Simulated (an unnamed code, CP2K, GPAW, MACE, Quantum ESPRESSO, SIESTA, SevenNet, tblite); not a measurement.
# Running random rock-salt alloy of CaS and PbS (64 atoms) with GPAW, part 2 of 2

Aim: run random rock-salt alloy of CaS and PbS (64 atoms) in GPAW and see how near its forces come to a plane-wave reference.

Program: GPAW 26.7.0; the method stands at each step. Banners, paths, timers and routine set-up lines are dropped from the logs unmarked, and long logs keep their key lines alone; longer cuts are marked.

So far. Step 3 (PBE, plane waves 450 eV): The run ends at a pressure of 2.45 GPa, with forces up to 1.3 eV/Å. Step 4 (PBE, LCAO sz(dzp), h 0.2 Å): Against the first run (8.5 %), the force difference from the reference is 33 %, with 496 basis functions against 1272: the smaller basis costs accuracy.

## 5. revPBE, LCAO dzp, h 0.2 Å

Method: Kohn-Sham DFT, revPBE, PAW, atomic orbitals (dzp).

File run.py:

```python
import numpy as np
from ase.io import read
from gpaw import GPAW, FermiDirac

atoms = read("structure.xyz")
atoms.calc = GPAW(
    mode="lcao",
    basis="dzp",
    h=0.2,
    xc="revPBE",
    kpts={"size": (1, 1, 1), "gamma": True},
    occupations=FermiDirac(0.05),
    maxiter=200,
    symmetry={"point_group": False},
    txt="gpaw.txt",
)
energy = atoms.get_potential_energy(force_consistent=True)
forces = atoms.get_forces()
print(f"energy {energy:.6f} eV")
print("forces (eV/A)")
for i, (a, f) in enumerate(zip(atoms, forces)):
    print(f"{i:4d} {a.symbol:2s} {f[0]:10.5f} {f[1]:10.5f} {f[2]:10.5f}")
print(f"Fermi level {atoms.calc.get_fermi_level():.4f} eV")
for k in range(len(atoms.calc.get_ibz_k_points())):
    for s in range(atoms.calc.get_number_of_spins()):
        e = atoms.calc.get_eigenvalues(kpt=k, spin=s)
        n = np.searchsorted(e, atoms.calc.get_fermi_level())
        print(f"k {k} spin {s} levels about the Fermi level:", np.round(e[max(n - 6, 0):n], 4).tolist(), "|", np.round(e[n:n + 6], 4).tolist())
```

File structure.xyz:

```xyz
64
Lattice="11.56460 0.00000 0.00000 0.00000 11.56460 0.00000 0.00000 0.00000 11.56460" Properties=species:S:1:pos:R:3 pbc="T T T"
[... 64 atom lines left out: the same atoms as in the first run ...]
```

On the command line:

```
$ OMP_NUM_THREADS=1 python run.py > output.txt
```

Numbers of over 12 decimals in the logs are rounded to 6 here.

The program printed:

```text
energy -279.190225 eV
forces (eV/A)
   0 Pb    0.51157   -0.00893    0.59790
   1 S     0.25969    0.72658    0.11796
   2 Pb    0.05531   -0.54243   -0.37953
   3 S    -0.03438    0.03008   -0.78555
   4 Ca    0.08444    0.08129   -0.13258
   5 S    -0.21093    0.05591    0.36298
   6 Ca   -0.16656    0.34184   -0.10926
   7 S    -0.14867    1.04533   -0.52346
   8 Pb   -0.65267    0.05923   -0.46634
   9 S     1.03615   -0.66042   -0.01540
  10 Ca    0.16165   -0.01897    0.26024
  11 S     0.22032   -0.61829    1.28146
[...]
59 S     0.50453    0.48210    0.99366
  60 Pb    0.15961   -0.04774    0.50439
  61 S    -0.35696    0.03891   -0.04258
  62 Pb   -0.21005   -0.50804   -0.91377
  63 S    -0.62434    0.41878   -0.36272
Fermi level 6.5973 eV
k 0 spin 0 levels about the Fermi level: [5.0653, 5.1216, 5.1892, 5.5596, 5.6235, 5.6503] | [7.545, 7.5849, 7.6276, 7.6807, 7.703, 7.7431]
```

gpaw.txt:

```text
Input parameters:
  mode=LCAO(),
  basis={'default': 'dzp'},
  h=0.2,
  kpts=MonkhorstPack(size=(1, 1, 1), gamma=True),
  maxiter=200,
  occupations=Occupations(name='fermi-dirac', width=0.05, fixmagmom=False),
  symmetry=Symmetry(point_group=False),
  xc=XC(name='revPBE')
[... lines left out ...]
  Fermi-Dirac:
[... lines left out ...]
convergence criteria:
- Maximum [total energy] change in last 3 cyles: 0.0005 eV / valence electron
[... lines left out ...]
Converged in 10 steps
[... lines left out ...]
  Free energy:    -279.190225
[... lines left out ...]
Fermi level: 6.597
[... lines left out ...]
|          0 |       -35.044 |     2.000 |
|        ... |               |           |
|        272 |         4.884 |     2.000 |
|        273 |         4.962 |     2.000 |
[...]
|        287 |         7.960 |     0.000 |
|        ... |               |           |
|        335 |        10.014 |     0.000 |
Gap: 1.895 eV
Transition (v -> c):
  (s=0, k=0, n=279, [0.00, 0.00, 0.00]) -> (s=0, k=0, n=280, [0.00, 0.00, 0.00])
No difference between direct/indirect transitions
```

Against the reference:

- r.m.s. force component: 0.453 eV/Å
- r.m.s. difference of force components: 42.03 meV/Å
- longest difference of force vectors: 127.2 meV/Å
- force difference over r.m.s. force: 9.949 %
- slope of forces against the reference's: 1.07
- correlation of force components: 0.9978
- gap (highest filled to lowest empty level): 1.895 eV
- gap difference: 0.0586 eV

Against the first run (8.5 %), the force difference from the reference is 9.9 %; the model has changed, so this is no error of the program alone.

## 6. The ladder

Differences are against the plane-wave reference, forces as r.m.s. over components; share is that over the reference's r.m.s. force, slope the least-squares factor from reference forces to these. Total energies of different programs have different zeros and aren't compared.

```
                                     run  Δ force, r.m.s. (meV/Å)  share (%)  slope  Δ pressure (GPa)  Δ gap (eV)  cores
                               reference                        -          -      -                 -           -      4
             GPAW PBE, LCAO dzp, h 0.2 Å                     35.7       8.45  1.054                 -      0.0104      1
            GPAW PBE, plane waves 450 eV                     18.1       4.29  0.970            -0.340     -0.0507      2
GPAW PBE, LCAO sz(dzp), h 0.2 Å (coarse)                      141       33.4  1.303                 -       0.253      1
          GPAW revPBE, LCAO dzp, h 0.2 Å                     42.0       9.95  1.070                 -      0.0586      1
```

Rows marked coarse were listed beforehand as settings not expected to be converged; some can still land near the reference.

A second geometry, displaced anew (every atom was moved at random, 0.04 Å r.m.s. a Cartesian component), gives an energy difference that all programs can be tested on. The reference puts it at -12.45 meV/atom.

```
                            run  energy less the first geometry's (meV/atom)  error (meV/atom)  force share at the second geometry (%)
    GPAW PBE, LCAO dzp, h 0.2 Å                                       -13.30            -0.849                                    8.65
   GPAW PBE, plane waves 450 eV                                       -12.22             0.231                                    5.00
GPAW PBE, LCAO sz(dzp), h 0.2 Å                                       -16.01             -3.56                                    34.8
 GPAW revPBE, LCAO dzp, h 0.2 Å                                       -13.53             -1.08                                    10.0
```

## 7. Results

```yaml
nearest_in_forces: GPAW PBE, plane waves 450 eV, 4.3 %
```

In words: PBE on plane waves or a grid with other potentials, cutoffs or grids, coarse settings apart, differs from the reference by 4.3 % (GPAW PBE, plane waves 450 eV) of the r.m.s. force; this holds the reference's own error, so differences of a few per cent don't tell which side is nearer the exact PBE result. The PBE run in local orbitals, coarse settings apart, differs by 8.5 % (GPAW PBE, LCAO dzp, h 0.2 Å); basis, grid and potentials can all enter. Rows with another functional or a dispersion term differ by 9.9 % (GPAW revPBE, LCAO dzp, h 0.2 Å), which mixes the change of model with differences of basis and potentials. Runs with settings chosen to be coarse differ by 33 % (GPAW PBE, LCAO sz(dzp), h 0.2 Å), their programs' other errors included. GPAW PBE, LCAO sz(dzp), h 0.2 Å stiffens the forces by a factor of 1.30 while following their directions (correlation 0.994); the slopes of the 4 GPAW runs lie between 0.97 and 1.30. At the same functional, gaps differ from the reference's 1.84 eV by between -0.05 and +0.25 eV. These are spacings on the run's k-points, which needn't hold the band edges. The energy difference between the two geometries, -12.5 meV/atom in the reference, is met best by GPAW PBE, plane waves 450 eV (+0.231) and worst by GPAW PBE, LCAO sz(dzp), h 0.2 Å (coarse) (-3.56). The reference's pressure holds the uncorrected Pulay stress of its 45 Ry basis, so small pressure differences, and their order, may be the reference's own error. The host structure and its lattice constant were typed by rule, without a check against the phase diagram. The reference's pressure of 2.8 GPa belongs to a cell and atoms that aren't relaxed at this level. The electronic-structure runs sample only Γ, in a cell whose shortest periodic width is 12 Å. Spin–orbit coupling is left out, which matters for the levels of the heavy elements.

[Also dropped from logs without a mark: logging warnings of Python, and SIESTA's first energy breakdown and zero terms.]

[Logs are printed without paths, hosts, clocks, repeated set-up lines and the standing remarks that a program may print on its own settings, such as how far it seeks lower states.]

[Hosts, paths, dates, database ids (printed as entryN), source tags and the programs' standing remarks are cut or masked in the printed files.]

[This study's Quantum ESPRESSO runs used version 7.5.]
